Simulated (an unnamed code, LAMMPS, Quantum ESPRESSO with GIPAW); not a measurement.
# Si4Al6Ca4O21: from melt to NMR spectrum

Aim: build a small model, relax it by DFT, and compute the NMR parameters of every atom, sorted by its surroundings. The system is an aluminosilicate glass of 35 atoms, Si4Al6Ca4O21.

## (1) Melt and quench

A glass has no crystal structure to start from, so one is made by melting and cooling.

4 SiO2, 3 Al2O3 and 4 CaO are placed at random in a cube, melted at 3500 K and cooled at 100 K/ps under a pair potential with partial charges, then annealed from 600 K and put through a short minimisation. The parameters are a working set for making starting structures, not a validated force field for this composition.

Input file glass.data:

```
glass

35 atoms
4 atom types

0 7.7750 xlo xhi
0 7.7750 ylo yhi
0 7.7750 zlo zhi

Masses

1 28.085 # Si
2 26.982 # Al
3 40.078 # Ca
4 15.999 # O

Atoms # charge

1 1 2.4000 3.7468 6.1162 5.4804
2 1 2.4000 3.5578 5.9536 3.3136
3 1 2.4000 3.7121 0.3908 3.0980
4 1 2.4000 2.5422 4.1056 7.2004
5 2 1.8000 4.1393 0.1093 6.3304
6 2 1.8000 1.0350 5.6932 0.4977
7 2 1.8000 6.7894 0.9054 0.6471
8 2 1.8000 2.4074 3.8119 3.1037
9 2 1.8000 3.9603 6.9365 0.9044
10 2 1.8000 4.0873 3.2478 5.6759
11 3 1.2000 5.8554 2.4063 6.2325
12 3 1.2000 1.9565 2.3575 5.7751
13 3 1.2000 0.8901 1.2874 3.8844
14 3 1.2000 1.9659 1.1320 2.3037
15 4 -1.2000 0.4263 3.4203 1.5028
16 4 -1.2000 6.2978 6.7673 1.3261
17 4 -1.2000 1.9182 5.8680 6.6692
18 4 -1.2000 7.7143 2.3973 6.6140
19 4 -1.2000 1.8571 7.4913 5.9783
20 4 -1.2000 0.0270 7.1401 4.6090
21 4 -1.2000 6.0719 5.1303 5.1648
22 4 -1.2000 7.1062 1.5812 4.6818
23 4 -1.2000 2.1894 2.5864 0.6891
24 4 -1.2000 5.6945 0.9317 3.7130
[... 8 lines left out ...]
33 4 -1.2000 5.8037 4.4238 0.7841
34 4 -1.2000 4.1915 4.3133 0.0391
35 4 -1.2000 7.0318 4.6756 2.9906
```

Input file in.glass:

```
units metal
atom_style charge
boundary p p p
read_data glass.data
pair_style hybrid/overlay coul/dsf 0.25 8.0 pedone 5.5
pair_coeff * * coul/dsf
pair_coeff 1 1 pedone 0 1 1 20 # Si-Si
pair_coeff 1 2 pedone 0 1 1 20 # Si-Al
pair_coeff 1 3 pedone 0 1 1 20 # Si-Ca
pair_coeff 1 4 pedone 0.340554 2.0067 2.1 1 # Si-O
pair_coeff 2 2 pedone 0 1 1 20 # Al-Al
pair_coeff 2 3 pedone 0 1 1 20 # Al-Ca
pair_coeff 2 4 pedone 0.361581 1.900442 2.164818 0.9 # Al-O
pair_coeff 3 3 pedone 0 1 1 20 # Ca-Ca
pair_coeff 3 4 pedone 0.030211 2.241334 2.923245 5 # Ca-O
pair_coeff 4 4 pedone 0.042395 1.379316 3.618701 22 # O-O
neigh_modify every 1 delay 0 check yes one 4000
minimize 1e-6 1e-6 300 3000
reset_timestep 0
timestep 0.001
velocity all create 3500 130 mom yes rot yes
thermo_style custom step temp pe press vol density
thermo 5000
fix 1 all nvt temp 3500 3500 0.1
run 20000
unfix 1
timestep 0.002
thermo 1333
dump 1 all custom 3200 quench.dump id type xs ys zs
dump_modify 1 sort id
fix 2 all nvt temp 3500 300 0.1
run 16000
unfix 2
undump 1
thermo 2500
fix 3 all npt temp 600 300 0.1 iso 1.0 1.0 1.0
run 15000
unfix 3
fix 4 all box/relax iso 0.0
minimize 1e-10 1e-8 2000 20000
write_dump all custom final.dump id type xs ys zs modify sort id
```

On the command line:

```
> lmp -in in.glass -log none -nocite
```

Numbers of over 12 decimals in the logs are rounded to 6 here.

The program printed:

```text
LAMMPS
  orthogonal box = (0 0 0) to (7.775 7.775 7.775)
  35 atoms
   Step          Temp          E_pair         E_mol          TotEng         Press
         0   0             -88.293748      0             -88.293748      561640.21
       123   0             -471.86875      0             -471.86875     -10432.677
123 steps with 35 atoms
Minimization stats:
  Stopping criterion = linesearch alpha is zero
  Energy initial, next-to-last, final =
     -88.293748  -471.868750458995  -471.868750458995
   Step          Temp          PotEng         Press          Volume        Density
         0   3500          -471.86875      24523.949      470.00361      2.7222843
      5000   3428.7115     -456.42903      4093.9613      470.00361      2.7222843
     10000   2850.6239     -452.3077      -4375.6637      470.00361      2.7222843
     15000   3371.588      -455.51453      74788.158      470.00361      2.7222843
     20000   3566.3159     -455.78992      12184.558      470.00361      2.7222843
20000 steps with 35 atoms
   Step          Temp          PotEng         Press          Volume        Density
     20000   3566.3159     -455.78992      12184.558      470.00361      2.7222843
     21328   3438.3161     -453.22826      51137.669      470.00361      2.7222843
     22661   2304.5752     -457.75349      3713.4259      470.00361      2.7222843
     23994   2337.2783     -463.45494     -12052.296      470.00361      2.7222843
     25327   1845.5735     -459.00423     -17747.561      470.00361      2.7222843
     26660   2210.6874     -458.90088      77492.438      470.00361      2.7222843
     27993   2058.7912     -463.20566      8767.5346      470.00361      2.7222843
     29326   1226.3055     -465.46165      29126.228      470.00361      2.7222843
     30659   1179.2533     -468.82315     -5621.4661      470.00361      2.7222843
     31992   1062.2369     -468.91385     -29440.464      470.00361      2.7222843
     33325   873.77682     -470.38893     -35134.88       470.00361      2.7222843
     34658   470.28023     -471.57565     -38768.609      470.00361      2.7222843
     35991   349.44913     -473.11103     -49676.69       470.00361      2.7222843
     36000   348.32471     -473.07329     -43519.322      470.00361      2.7222843
16000 steps with 35 atoms
   Step          Temp          PotEng         Press          Volume        Density
     36000   348.32471     -473.07329     -43519.322      470.00361      2.7222843
     37500   521.64652     -471.62257     -35283.106      455.42695      2.8094153
     40000   453.54607     -472.84197      3489.6776      439.23906      2.9129546
     42500   422.85311     -473.07468      15859.184      431.94364      2.9621536
     45000   362.69249     -472.94529     -23682.279      443.81032      2.8829511
     47500   404.74776     -473.26169     -19467.396      449.52661      2.8462907
     50000   355.87155     -473.73912     -4133.3955      447.35942      2.8600793
     51000   268.12289     -473.98175      15151.026      434.95177      2.9416674
15000 steps with 35 atoms
WARNING: Energy due to 1 extra global DOFs will be included in minimizer energies
   Step          Temp          PotEng         Press          Volume        Density
     51000   268.12289     -473.98175      15151.026      434.95177      2.9416674
     51009   268.12289     -473.98209      15032.25       434.98202      2.9414628
9 steps with 35 atoms
Minimization stats:
  Stopping criterion = energy tolerance
  Energy initial, next-to-last, final =
     -473.981753252719  -473.982087449938  -473.982087493878
```

## (2) DFT relaxation

Shieldings move by ppm for hundredths of an ångström, so the atoms must first be relaxed by DFT. The cell keeps its cubic shape and may change its volume.

This step: DFT, PBE, plane-wave PAW, default files, scalar-relativistic, relaxation (unnamed code).

Input file input.yaml:

```yaml
crystal:
  lattice:
    - [7.5768804545, 0.0, 0.0]
    - [0.0, 7.5768804545, 0.0]
    - [0.0, 0.0, 7.5768804545]
  atoms:
    - { symbol: Si, position: [0.557589, 0.640516, 0.187463] }
    - { symbol: Si, position: [0.998138, 0.532117, 0.9386] }
    - { symbol: Si, position: [0.09608, 0.162641, 0.251322] }
    - { symbol: Si, position: [0.79334, 0.176742, 0.013985] }
    - { symbol: Al, position: [0.23431, 0.303133, 0.678582] }
    - { symbol: Al, position: [0.423235, 0.296749, 0.013167] }
    - { symbol: Al, position: [0.681409, 0.833522, 0.868141] }
    - { symbol: Al, position: [0.86663, 0.477467, 0.454898] }
    - { symbol: Al, position: [0.190803, 0.550917, 0.322807] }
    - { symbol: Al, position: [0.849299, 0.148001, 0.638142] }
    - { symbol: Ca, position: [0.524211, 0.520346, 0.651137] }
    - { symbol: Ca, position: [0.501396, 0.016399, 0.367492] }
    - { symbol: Ca, position: [0.911269, 0.814799, 0.27473] }
    - { symbol: Ca, position: [0.204144, 0.862868, 0.681591] }
    - { symbol: O, position: [0.763497, 0.053386, 0.849877] }
    - { symbol: O, position: [0.185601, 0.015084, 0.364049] }
    - { symbol: O, position: [0.235894, 0.260732, 0.124864] }
    - { symbol: O, position: [0.033914, 0.629193, 0.479642] }
    - { symbol: O, position: [0.991905, 0.31428, 0.34624] }
    - { symbol: O, position: [0.386189, 0.679597, 0.28528] }
    - { symbol: O, position: [0.953404, 0.072376, 0.117594] }
    - { symbol: O, position: [0.314405, 0.388835, 0.472524] }
    - { symbol: O, position: [0.507874, 0.508396, 0.030751] }
    - { symbol: O, position: [0.87791, 0.362655, 0.979083] }
    - { symbol: O, position: [0.776281, 0.356885, 0.617582] }
    - { symbol: O, position: [0.414537, 0.250244, 0.795635] }
    - { symbol: O, position: [0.072745, 0.146807, 0.677313] }
    - { symbol: O, position: [0.605414, 0.18729, 0.114837] }
    - { symbol: O, position: [0.071112, 0.611654, 0.132288] }
    - { symbol: O, position: [0.49993, 0.802461, 0.735155] }
    - { symbol: O, position: [0.160319, 0.481596, 0.812198] }
    - { symbol: O, position: [0.710905, 0.587321, 0.333245] }
    - { symbol: O, position: [0.887429, 0.696454, 0.857117] }
    - { symbol: O, position: [0.636764, 0.812435, 0.097031] }
    - { symbol: O, position: [0.774976, 0.009031, 0.47835] }
  symmetry: { detect: false }
kpoints:
  mp_grid: { grid: [1, 1, 1] }
scf:
  occupations: { method: fermi_dirac, width: 0.05 }
hamiltonian:
  xc: pbe
output:
  forces: true
  stress: true
relax:
  f_tol: 0.04
  max_steps: 100
  escape_saddle: false
  cell: { stress_tol: 0.6, fix: [shape] }
```

On the command line:

```
> dft run input.yaml --threads 4 --pin off --max-ram 8192MiB --backend cpu --events-out ev --progress --plain --runs-dir out
```

The program printed:

```text
Engine: dft, aarch64-unknown-linux-gnu
Pseudopotentials: kind: paw
Pseudopotential: Si, paw, valence charge 4, recommended cutoff 420 eV (normal), Si.paw
Pseudopotential: Al, paw, valence charge 3, recommended cutoff 420 eV (normal), Al.paw
Pseudopotential: Ca, paw, valence charge 10, recommended cutoff 420 eV (normal), Ca.paw
Pseudopotential: O, paw, valence charge 6, recommended cutoff 420 eV (normal), O.paw
Functional definition: PBE
  parameter kappa = 0.804
  parameter beta = 0.066725
  exchange = pbe_x(kappa = kappa, mu = beta*pi^2/3)
  correlation = pbe_c(beta = beta)
Crystal: 35 atoms, lattice volume = 434.982 Å³
Basis set: ecut = 420 eV, 8409 PW (Γ), exchange–correlation on 108×108×108 points (8 copies of the dense FFT grid, shifted against one another)
Bands: 135, of which v1, the nominal top of the filled ones, is band 100 counted from 1 (99 counted from 0)
Symmetry: 1 space group operations
k-points: 1
Non-local potential: Si, projectors of the file, l = 0: 2, l = 1: 2, l = 2: 2
Non-local potential: Al, projectors of the file, l = 0: 2, l = 1: 2, l = 2: 1
Non-local potential: Ca, projectors of the file, l = 0: 3, l = 1: 2, l = 2: 2
Non-local potential: O, projectors of the file, l = 0: 2, l = 1: 2, l = 2: 1
PAW form: soft (Blöchl's): semilocal exchange-correlation on the pseudo side does not see the compensation charge
PAW one-centre angular grid: Si, 110 points (default); XC on 64 Gauss nodes
PAW one-centre angular grid: Al, 110 points (default); XC on 64 Gauss nodes
PAW one-centre angular grid: Ca, 110 points (default); XC on 64 Gauss nodes
PAW one-centre angular grid: O, 110 points (default); XC on 64 Gauss nodes
Initial density: superposition of atomic densities (neutral atoms: chi_scale 0, normalization atom), corrected by the library's trained network
Initial wavefunctions: pseudopotential atomic-orbital guess
Functional: x = pbe(κ = 0.804, μ = 0.219515), c = pbe(β = 0.066725)
SCF iter   1: F=—  HF=-24997.020438 eV  |F-HF|=—  |Δ(HF+E_count)|=         —  Δρ=2.36e-3  dr2=2.43e-2  ethr=1.77e-3  ⟨swp⟩=7.0  Hψ=657  notcnv=0  defer=23
preconditioner: auto → Resta (q_TF=auto, 2.397 Å⁻¹)  ε∞=3.5  [insulator: Δε(μ)=3.861 eV  Ē_g=15.654 eV  σ=0.050 eV  W_gap=1.00  n_scr=92 (ndim 8)  ℏωp=24.7 eV  f_vac=0.062  D(μ)=0.00/eV (n_scr^D=0)  ε∞_Penn≈3.5]
SCF iter   2: F=—  HF=-24997.021405 eV  |F-HF|=—  |Δ(HF+E_count)|=   9.67e-4  Δρ=1.23e-3  dr2=4.71e-3  ethr=1.22e-5  ⟨swp⟩=2.0  Hψ=220  notcnv=0  defer=24
SCF iter   3: F=—  HF=-24997.022480 eV  |F-HF|=—  |Δ(HF+E_count)|=   1.08e-3  Δρ=5.57e-4  dr2=1.50e-3  ethr=2.36e-6  ⟨swp⟩=2.0  Hψ=169  notcnv=0  defer=24
SCF iter   4: F=—  HF=-24997.023077 eV  |F-HF|=—  |Δ(HF+E_count)|=   5.97e-4  Δρ=2.05e-4  dr2=1.87e-4  ethr=7.49e-7  ⟨swp⟩=2.0  Hψ=169  notcnv=0  defer=24
SCF iter   5: F=—  HF=-24997.023071 eV  |F-HF|=—  |Δ(HF+E_count)|=   5.97e-6  Δρ=8.05e-5  dr2=3.00e-5  ethr=9.34e-8  ⟨swp⟩=2.0  Hψ=175  notcnv=0  defer=24
SCF iter   6: F=—  HF=-24997.022732 eV  |F-HF|=—  |Δ(HF+E_count)|=   3.39e-4  Δρ=3.82e-5  dr2=6.31e-6  ethr=1.50e-8  ⟨swp⟩=2.0  Hψ=196  notcnv=0  defer=24
SCF iter   7: F=—  HF=-24997.022735 eV  |F-HF|=—  |Δ(HF+E_count)|=   2.74e-6  Δρ=1.09e-5  dr2=6.01e-7  ethr=3.15e-9  ⟨swp⟩=2.0  Hψ=177  notcnv=0  defer=24
SCF iter   8: F=—  HF=-24997.022735 eV  |F-HF|=—  |Δ(HF+E_count)|=   4.20e-7  Δρ=8.73e-6  dr2=2.83e-7  ethr=3.01e-10  ⟨swp⟩=2.0  Hψ=198  notcnv=0  defer=24
SCF iter   9: F=-24997.022735 eV  HF=-24997.022735 eV  |F-HF|=9.70e-9  |Δ(HF+E_count)|=   1.80e-8  Δρ=1.65e-6  dr2=1.60e-8  ethr=5.00e-11  ⟨swp⟩=2.0  Hψ=428  notcnv=0
SCF 1 converged in 9 iterations: F = -24997.022735 eV  dr2 = 1.60e-8
[...]
Internal energy: -24999.793576 eV  (E = F + TS)
E sigma→0 (E₀):  -24999.793576 eV
Fermi energy:    6.667439 eV
--- Per-component energies (eV) ---
  E_band       = -939.280048
  E_kinetic    = 5179.978988
  E_local      = -12431.747950  (includes V_loc(G=0)·N_el)
  E_nonlocal   = 1415.545725
  E_hartree    = 4502.790907
  E_xc         = -2581.054994
  E_vxc        = -3053.416705  (∫ρ·V_xc dr)
  E_paw        = -11621.900215  (= ΣΔE_a)
  E_vpaw       = -1055.273775  (= ΣTr[D̂ρ^β])
  E_aug_tail   = 0.052843  (compensation charges beyond the density's cutoff)
  E_ewald      = -9463.458881
  E_smearing   = -0.000000  (= −TS)
  E_closure    = -0.000000  (closes the sum)
  Σ components = -24999.793576   (vs F -24999.793576, Δ=0.00e0)
--- Forces (eV/Å), atoms counted from 1 ---
  atom   1  Si    -0.01430578     0.02035118    -0.02376613
  atom   2  Si    -0.01561365    -0.01085517     0.01899599
  atom   3  Si    -0.01845623    -0.00322820     0.02281763
  atom   4  Si     0.02625462    -0.01073281    -0.00776948
  atom   5  Al     0.01330854    -0.02267049    -0.01320975
  atom   6  Al    -0.02837700    -0.01209701    -0.03843549
  atom   7  Al    -0.00320631     0.01111713     0.01325627
  atom   8  Al    -0.00348330    -0.00332019     0.00554615
  atom   9  Al     0.01205247     0.02377982     0.00424732
  atom  10  Al     0.02470733     0.02077712     0.01513723
  atom  11  Ca    -0.01713520    -0.00315083     0.00630788
  atom  12  Ca    -0.01836725    -0.01234510     0.01012721
  atom  13  Ca     0.00900466    -0.00206985    -0.01110430
  atom  14  Ca     0.01229171     0.00085328    -0.00640712
[...]
atom  31  O     -0.00269042     0.02312585    -0.00279155
  atom  32  O      0.00608460     0.01652911     0.01422472
  atom  33  O      0.00265030     0.01665900    -0.01537429
  atom  34  O      0.00632181     0.01790094     0.00628050
  atom  35  O     -0.02737089    -0.01569550    -0.00184516
  max |Σ_I F_I| component: 6.15e-5 eV/Å
--- Stress (GPa, compression-positive) ---
       -0.862065       0.174444      -3.278002
        0.174454       0.764815       0.008034
       -3.278005       0.008028       1.119463
  P = ⅓ Tr σ = 0.3407 GPa (3.407 kbar)
--- Relaxed structure (8 steps of the walk, 6 accepted, 1 SCFs on fresh bases) ---
  F+E_penalty+E_count = -24999.79357618 eV   max|allowed force component| = 3.844e-2 eV/Å   (the final SCF, on the basis selected at the relaxed cell)
  cell:  # Å, volume = 453.7808 Å³
    - [7.684496, 0, 0]
    - [0, 7.684496, 0]
    - [0, 0, 7.684496]
  atoms:
    - { symbol: Si, position: [0.548856, 0.643593, 0.195222] }
    - { symbol: Si, position: [0.991723, 0.550399, 0.939814] }
    - { symbol: Si, position: [0.118288, 0.157633, 0.254356] }
    - { symbol: Si, position: [0.812480, 0.179168, 0.014248] }
    - { symbol: Al, position: [0.212033, 0.309783, 0.689629] }
    - { symbol: Al, position: [0.451292, 0.298881, 0.015073] }
    - { symbol: Al, position: [0.663896, 0.834978, 0.874011] }
    - { symbol: Al, position: [0.872975, 0.471462, 0.439499] }
    - { symbol: Al, position: [0.196219, 0.532750, 0.332301] }
    - { symbol: Al, position: [0.843264, 0.132758, 0.630086] }
    - { symbol: Ca, position: [0.528891, 0.510005, 0.653456] }
    - { symbol: Ca, position: [0.501743, 0.025260, 0.339229] }
    - { symbol: Ca, position: [0.908635, 0.827736, 0.280097] }
    - { symbol: Ca, position: [0.192703, 0.838281, 0.651116] }
    - { symbol: O, position: [0.758236, 0.055679, 0.844346] }
    - { symbol: O, position: [0.179988, -0.00305203, 0.373509] }
    - { symbol: O, position: [0.286543, 0.234726, 0.155326] }
    - { symbol: O, position: [0.032110, 0.639037, 0.469869] }
    - { symbol: O, position: [1.017023, 0.329678, 0.329039] }
    - { symbol: O, position: [0.381058, 0.684896, 0.318066] }
    - { symbol: O, position: [0.970368, 0.073906, 0.115192] }
    - { symbol: O, position: [0.305474, 0.395173, 0.493464] }
    - { symbol: O, position: [0.504361, 0.518188, 0.033448] }
    - { symbol: O, position: [0.876321, 0.370141, 0.962224] }
    - { symbol: O, position: [0.771794, 0.350697, 0.599084] }
    - { symbol: O, position: [0.410222, 0.261502, 0.798031] }
    - { symbol: O, position: [0.068435, 0.130136, 0.687905] }
    - { symbol: O, position: [0.631534, 0.194122, 0.122665] }
    - { symbol: O, position: [0.080524, 0.606346, 0.125174] }
    - { symbol: O, position: [0.488192, 0.791495, 0.736831] }
    - { symbol: O, position: [0.140433, 0.508155, 0.795193] }
    - { symbol: O, position: [0.707730, 0.580100, 0.324145] }
    - { symbol: O, position: [0.859276, 0.703763, 0.868784] }
    - { symbol: O, position: [0.619713, 0.830123, 0.110702] }
    - { symbol: O, position: [0.760528, -0.00457033, 0.471577] }
[key lines of the parts left out:]
SCF converged after 5 iterations
Free energy (F): -24999.793576 eV
```

The job ended after 19 s (4 threads of Arm Neoverse V1, shared host; peak memory 0.54 GiB; 66 s of CPU time).

The steps of the relaxation:

```csv
step,energy less that of the first step (eV),largest force component (eV/Å),pressure (GPa),volume (Å³)
1,0.0000,3.2582,9.47,434.98
2,-1.6833,1.6415,4.83,442.51
3,-2.4963,0.5523,0.40,451.43
4,-2.3035,1.0927,-0.28,455.00
5,-2.6388,0.2116,-0.02,453.03
6,-2.6675,0.0619,0.01,452.95
7,-2.6602,0.1877,-0.03,453.98
8,-2.6694,0.0383,-0.02,453.78
9*,-2.7708,0.0384,0.34,453.78
```

Relaxation steps marked * repeat the geometry before them on a plane-wave basis chosen anew for their cell, so energy and pressure can jump there. Relaxation steps 4, 7 were tried and not accepted.

```csv
cell as run,before,after,change
a (Å),7.577,7.684,+1.4 %
b (Å),7.577,7.684,+1.4 %
c (Å),7.577,7.684,+1.4 %
volume (Å³/atom),12.43,12.97,+4.3 %
```

The atoms that moved most (Å, as changes of fractional coordinates times the final cell):

```csv
atom,dx,dy,dz,length
O17,0.389,-0.200,0.234,0.496
Ca14,-0.088,-0.189,-0.234,0.313
O31,-0.153,0.204,-0.131,0.286
O19,0.193,0.118,-0.132,0.262
O20,-0.039,0.041,0.252,0.258
O33,-0.216,0.056,0.090,0.241
Ca12,0.003,0.068,-0.217,0.228
Al6,0.216,0.016,0.015,0.217
```

The relaxed structure:

```xyz
35
Lattice="7.6845 0.0000 0.0000 0.0000 7.6845 0.0000 0.0000 0.0000 7.6845" Properties=species:S:1:pos:R:3 pbc="T T T"
Si    4.2177    4.9457    1.5002
Si    7.6209    4.2295    7.2220
Si    0.9090    1.2113    1.9546
Si    6.2435    1.3768    0.1095
Al    1.6294    2.3805    5.2994
Al    3.4679    2.2968    0.1158
Al    5.1017    6.4164    6.7163
Al    6.7084    3.6230    3.3773
Al    1.5078    4.0939    2.5536
Al    6.4801    1.0202    4.8419
Ca    4.0643    3.9191    5.0215
Ca    3.8556    0.1941    2.6068
Ca    6.9824    6.3607    2.1524
Ca    1.4808    6.4418    5.0035
O     5.8267    0.4279    6.4884
O     1.3831   -0.0235    2.8702
O     2.2019    1.8038    1.1936
O     0.2467    4.9107    3.6107
O     7.8153    2.5334    2.5285
O     2.9282    5.2631    2.4442
O     7.4568    0.5679    0.8852
O     2.3474    3.0367    3.7920
O     3.8758    3.9820    0.2570
O     6.7341    2.8443    7.3942
O     5.9308    2.6949    4.6037
O     3.1523    2.0095    6.1325
O     0.5259    1.0000    5.2862
O     4.8530    1.4917    0.9426
O     0.6188    4.6595    0.9619
O     3.7515    6.0822    5.6622
O     1.0792    3.9049    6.1107
O     5.4385    4.4578    2.4909
O     6.6031    5.4081    6.6762
O     4.7622    6.3791    0.8507
O     5.8443   -0.0351    3.6238
```

(Part 1 of 3 ends here.)

[Banner, clock, file and message-heading lines were taken out of the pw.x and gipaw.x logs.]

[Logs are printed without paths, hosts, clocks, repeated set-up lines and the standing remarks that a program may print on its own settings, such as how far it seeks lower states.]

[Hosts, paths, dates, database ids (printed as entryN), source tags and the programs' standing remarks are cut or masked in the printed files.]

[Where a shifted k mesh is named, it is that of the shielding runs; field gradients and relaxations by the unnamed code can have run on the unshifted mesh.]

[This study's Quantum ESPRESSO runs used a patched development version (8.0dev).]
